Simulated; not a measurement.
## Al-Zn-Al stack of (111) layers: electron–phonon coupling and resistivity

Aim: how strongly do electrons couple to phonons in Al-Zn-Al stack of (111) layers, and what resistivity does that give?

Method: DFT PBEsol, scalar-relativistic, plane waves, PAW.

Report form: the programs' logs are mostly left out.

**1. Starting point**

The cell holds 3 atoms: 2 Al and 1 Zn. Cell: a = 2.776 Å, b = 2.776 Å, c = 15.533 Å, α = 90.0°, β = 90.0°, γ = 120.0°. Vacuum lies along c.

**2. Quick single point**

A single point on a coarse mesh shows the starting pressure, whether the crystal is a metal and what a step costs.

File input.yaml:

```yaml
crystal:
  lattice:
    - [2.77596, 0.0, 0.0]
    - [-1.38798, 2.40405, 0.0]
    - [0.0, 0.0, 15.53312]
  atoms:
    - { symbol: Al, position: [0.0, 0.0, 0.35408212] }
    - { symbol: Zn, position: [0.33333333, 0.66666667, 0.5] }
    - { symbol: Al, position: [0.66666667, 0.33333333, 0.64591788] }
  periodic: [true, true, false]
kpoints:
  mp_grid: { grid: [9, 9, 1] }
hamiltonian:
  xc: pbesol
scf:
  occupations: { method: gaussian, width: 0.1 }
output:
  forces: true
  stress: true
  eigenvalues: true
```

Run with:

```console
dft run input.yaml --threads 4 --pin off --max-ram 16384MiB --backend cpu --events-out ev --progress --plain --runs-dir out
```

It took 1.6 s on 4 threads of Arm Neoverse V1, shared host; peak memory 0.47 GiB; 4 s of CPU time.

Numbers from this step:

```yaml
metallic_on_mesh: yes
gap_on_the_k_mesh: 0 eV
```

**3. Relaxing cell and atoms**

The structure is brought to rest under this functional.

Edit input.yaml of step 2 so:

```diff
@@ -11,3 +11,3 @@
 kpoints:
-  mp_grid: { grid: [9, 9, 1] }
+  mp_grid: { grid: [12, 12, 1] }
 hamiltonian:
@@ -20 +20,6 @@
   eigenvalues: true
+relax:
+  adjacent_minimum: "off"
+  f_tol: 0.005
+  max_steps: 80
+  cell: { stress_2d_tol: 0.02 }
```

The job ended after 8.3 s (4 threads; peak memory 0.52 GiB).

Step by step:

```
step  energy less that of the first step (eV)  largest force component (eV/Å)  volume (Å³)
   1                                   0.0000                          0.0604       219.33
   2                                  -0.0121                          0.0106       215.32
   3                                  -0.0131                          0.0013       213.52
   4                                  -0.0131                          0.0005       213.86
  5*                                  -0.0126                          0.0005       213.86
```

Relaxation steps marked * repeat the geometry before them on a plane-wave basis chosen anew for their cell, so energy and pressure can jump there.

Forces are held to the 12 operations that the run works with; a distortion that breaks them can't arise in this run.

```
cell as run  before  after  change
      a (Å)   2.776  2.741  -1.3 %
      b (Å)   2.776  2.741  -1.3 %
```

The atoms that moved most (Å, along periodic axes as changes of fractional coordinates times the final cell, across vacuum about the mean position):

```
atom     dx     dy      dz  length
 Al3  0.000  0.000   0.035   0.035
 Al1  0.000  0.000  -0.035   0.035
```

The relaxed structure:

```xyz
3
Lattice="2.7411 0.0000 0.0000 -1.3705 2.3738 0.0000 0.0000 0.0000 32.8662" Properties=species:S:1:pos:R:3
Al    0.0000    0.0000    5.4654
Zn    0.0000    1.5826    7.7666
Al    1.3705    0.7913   10.0677
```

The relaxation ends with a largest force component of 5.1e-4 eV/Å.

**4. Tight relaxation**

Residual forces and stress shift phonon frequencies, so the cell is relaxed again, with tight thresholds and the mesh and smearing of this input.

File input.yaml:

```yaml
crystal:
  lattice:
    - [2.7410718305, 0.0, 0.0]
    - [-1.3705359153, 2.3738378388, 0.0]
    - [0.0, 0.0, 32.8662397607]
  atoms:
    - { symbol: Al, position: [0.0, 0.0, 0.166292307] }
    - { symbol: Zn, position: [0.3333333333, 0.6666666667, 0.2363081404] }
    - { symbol: Al, position: [0.6666666667, 0.3333333333, 0.3063239739] }
  periodic: [true, true, false]
kpoints:
  mp_grid: { grid: [12, 12, 1] }
hamiltonian:
  xc: pbesol
scf:
  occupations: { method: methfessel_paxton, width: 0.2 }
output:
  forces: true
  stress: true
  eigenvalues: true
relax:
  adjacent_minimum: "off"
  f_tol: 0.001
  max_steps: 60
  cell: { stress_2d_tol: 0.002 }
```

The job ended after 3.7 s (4 threads; peak memory 0.5 GiB).

Little changed from the start: no atom moved by 0.005 Å and no cell edge by 0.1 %.

**5. Phonons by linear response: q 2×2×1, k 6×6×1**

Before any scattering is computed, the phonons show whether the structure is a minimum.

input.yaml, the sections that differ from step 4:

```yaml
kpoints:
  mp_grid: { grid: [6, 6, 1] }
output:
  eigenvalues: true
phonons:
  method: dfpt
  qmesh: [2, 2, 1]
  temperatures: { t_max: 1000, t_step: 50 }
  qpath:
    path:
      - [0.0, 0.0, 0.0]
      - [0.5, 0.0, 0.0]
      - [0.33333333, 0.33333333, 0.0]
      - [0.0, 0.0, 0.0]
    npoints: 10
# crystal, hamiltonian, scf: as in step 4
# relax: removed
```

Run time: 18 s. Hardware: 4 threads; peak memory 0.71 GiB; 64 s of CPU time.

A gap read on the k-mesh alone can miss the band edges.

This step gave:

| Item | Value |
| --- | --- |
| gap by band count | 0.09287 eV |
| metallic on mesh | no |
| gap on the k-mesh | 0.09287 eV |
| direct gap on mesh | 0.8178 eV |
| VBM k | 0, 0.3333, 0 |
| CBM k | 0.3333, 0.3333, 0 |
| share of imaginary modes in the plain interpolation between solved wavevectors | 5.00e-4 |
| highest frequency, solved or plainly interpolated | 349.2 cm⁻¹ |

Solved on the 2×2×1 mesh alone; all other wavevectors are interpolated. The phonon branches at the labelled points (cm⁻¹):

```
  point  branch 1  branch 2  branch 3  branch 4  branch 5  branch 6  branch 7  branch 8  branch 9
      Γ       -15       -15         0         0         0        83        83       176       183
halfway        55        65       111       144       153       163       168       249       250
      M        61        94       129       137       186       200       210       347       349
halfway        81        96       133       134       177       241       246       336       337
      K        95        95       130       155       155       302       302       302       304
halfway        57        84       111       162       166       178       180       268       268
      Γ       -15       -15         0         0         0        83        83       176       183
```

Among the solved wavevectors the lowest mode, translations apart, is -14.8 cm⁻¹, imaginary.

**6. Lattice stability: q 3×3×1, k 9×9×1**

An imaginary mode on so few k-points may come from the sampling, so the phonons are repeated with another q and k mesh.

Edit input.yaml of step 5 so:

```diff
@@ -11,3 +11,3 @@
 kpoints:
-  mp_grid: { grid: [6, 6, 1] }
+  mp_grid: { grid: [9, 9, 1] }
 hamiltonian:
@@ -20,3 +20,3 @@
   method: dfpt
-  qmesh: [2, 2, 1]
+  qmesh: [3, 3, 1]
   temperatures: { t_max: 1000, t_step: 50 }
```

It took 50 s on 4 threads; peak memory 0.83 GiB.

Numbers from this step:

```
metallic on mesh                                                               : yes
gap on the k-mesh                                                              : 0 eV
zero point energy                                                              : 0.09432 eV/cell
share of imaginary modes in the plain interpolation between solved wavevectors : 0
highest frequency, solved or plainly interpolated                              : 340.5 cm⁻¹
```

Solved on the 3×3×1 mesh alone; all other wavevectors are interpolated. Phonon branches along the path, in cm⁻¹:

```
  point  branch 1  branch 2  branch 3  branch 4  branch 5  branch 6  branch 7  branch 8  branch 9
      Γ         0         0         0        55        55        83        83       161       193
halfway        58        64       100       141       142       154       196       245       253
      M        73       101       138       155       174       188       193       340       340
halfway        88       102       132       162       173       221       229       321       331
      K       106       106       122       169       169       273       273       278       314
halfway        63        83        98       144       173       175       196       261       270
      Γ         0         0         0        55        55        83        83       161       193
```

Among the solved wavevectors the lowest mode, translations apart, is 54.9 cm⁻¹, so these are real on this k mesh.

**7. Resistivity: q 3×3×1, k 9×9×1, scattering 18×18×1**

Phonons, couplings and the Boltzmann equation in one run.

Edit input.yaml of step 6 so:

```diff
@@ -29 +29,4 @@
     npoints: 10
+  electrical_resistivity:
+    mesh: [18, 18, 1]
+    temperatures: [20.0, 50.0, 77.0, 100.0, 150.0, 200.0, 300.0, 400.0, 600.0, 800.0]
```

Elapsed: 2.1 min, on 4 threads; peak memory 2.7 GiB.

Numbers from this step:

```yaml
cell_height: 32.87 Å
sheet_resistance_300k: 87.78 Ω/square, mean in the plane
resistivity_at_300_k: 28.85 μΩ cm, mean of the axes, of the whole cell with its vacuum
coupling_constant_lambda: 0.6538
density_of_states_at_the_fermi_level: 0.6177 states/eV a spin and cell
log_mean_phonon_energy_omega_log: 12.65 meV
transport_coupling_constant_lambda_tr: 0.5568, 0.5568, 0 (xx, yy, zz)
drude_plasma_energy: 4.751, 4.751, 0 eV (xx, yy, zz), of the whole cell with its vacuum
second_moment_phonon_energy_omega: 19.87 meV, from the broadened α²F curve
```

Some points of the scattering mesh along the symmetry lines, up to three branches each (those of largest λ), at most 39 rows; the frequencies are those of the scattering step, which can differ from the solved and plainly interpolated ones; single rows converge slowly. Mode couplings:

```
    q1      q2  q3  branch  ħω (meV)     λ_q  half width (meV)
0.3333       0   0       1      8.14   0.092            0.0118
0.3333       0   0       3     12.95   0.115            0.0375
0.3333       0   0       7      23.6    0.11             0.119
0.3889  0.2222   0       6     29.73  0.0701              0.12
0.3889  0.2222   0       7     30.84  0.0729             0.134
0.3889  0.2222   0       8     38.16  0.0724             0.205
0.2778  0.2778   0       6     30.04   0.056            0.0981
0.2778  0.2778   0       7     31.63  0.0554             0.108
0.2778  0.2778   0       8     36.86  0.0996             0.263
0.1111  0.1111   0       1       5.7   0.396             0.025
0.1111  0.1111   0       6     17.98  0.0928            0.0582
0.1111  0.1111   0       8     24.79  0.0857             0.102
```

The self-energy step met imaginary modes, so this run fell back to plain Fourier phonons and is not comparable with runs that kept it. By its own test the run is not converged in the mesh. λ = 0.654 and 87.8 Ω per square at 300 K. The run's own test puts 28 % between its two finest meshes on the component of the resistivity at 300 K that moves most, so it is not converged. By the run's own test λ moves by 12 % between its two finest scattering meshes.

[end of part 1 of 2]

[Logs are printed without paths, hosts, clocks, repeated set-up lines and the standing remarks that a program may print on its own settings, such as how far it seeks lower states.]

[Hosts, paths, dates, database ids (printed as entryN), source tags and the programs' standing remarks are cut or masked in the printed files.]
